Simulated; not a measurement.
# 1T-SrClI bilayer, AB: dipole of the cell against applied field, fitted and tested on a withheld row

System: 1T-SrClI bilayer, AB, 2 I, 2 Sr and 2 Cl in the cell. Cell as run: a = 4.561, b = 4.561, c = 27.403 Å, angles 90.0, 90.0, 120.0°, 6 atoms. From the study “1T-SrClI bilayer (AB) in a perpendicular field”.

Method: plane-wave DFT, PBE-D3(BJ), built-in PAW; response to a field along the normal, atoms held. The program's warnings: xc potential rough in thin density. Semilocal functionals give gaps that are too small, and excitons are not included. The field series itself is without spin-orbit coupling.

Computed values, one withheld:

| applied field (V/Å) | dipole of the cell (e·Å) |
| --- | --- |
| -0.3 | -0.0910 |
| -0.1 | 0.0777 |
| 0 | ? |
| 0.1 | 0.2462 |
| 0.5 | 0.5837 |

Q: Fit the rows given and predict the dipole of the cell at applied field = 0 V/Å.

**Law.** In a weak field the induced dipole is proportional to the field, so the points should lie on a straight line whose intercept is the permanent dipole. In symbols, p = c0 + c1 F, with dipole of the cell in e·Å.

**Fit.** Least squares on 4 rows: the means are 0.05 for F and 0.20415 for the value; the sums about the means are Sxx = 0.35 and Sxy = 0.29517. So c1 = Sxy/Sxx = 0.843343 and c0 = 0.20415 − c1 × 0.05 = 0.161983.

| applied field (V/Å) | computed | fit | computed − fit |
| --- | --- | --- | --- |
| -0.3 | -0.0910 | -0.09102 | 0.00002 |
| -0.1 | 0.0777 | 0.07765 | 0.00005 |
| 0.1 | 0.2462 | 0.24632 | -0.00012 |
| 0.5 | 0.5837 | 0.58365 | 0.00005 |

The slope, 0.843 e Å²/V, is the response of the cell; times 14.40 eV Å it is a polarisability volume α of 12.1 Å³. Over the cell's area of 18.02 Å², 4πα/A = 8.47 Å, which in a slab model is d (1 − 1/ε).

**Prediction.** At applied field = 0 V/Å the law predicts 0.16198 e·Å. The computed value is 0.1620 e·Å, within one unit of its last digit of the prediction. The row lies between fitted rows, so this is an interpolation. The miss is of the size of the rounding of the printed values.

Wall times in the study that this comes from, which may hold more runs than are used here (PBE-D3(BJ), SrICl, 6 atoms, k-mesh 12×12×1, cutoff 420 eV), all on 4 threads of Arm Neoverse N1, shared host:

| run | runs | wall time |
| --- | --- | --- |
| SCF, bands and DOS | 2 | 56 to 60 s each |
| SCF and bands | 3 | 48 to 49 s each |

[Hosts, paths, dates, database ids (printed as entryN), source tags and the programs' standing remarks are cut or masked in the printed files.]

[Maps of the electrostatic potential energy from the program leave out the sawtooth potential of an applied field or a dipole correction, so their vacuum need not be flat; planar profiles and work functions include it.]
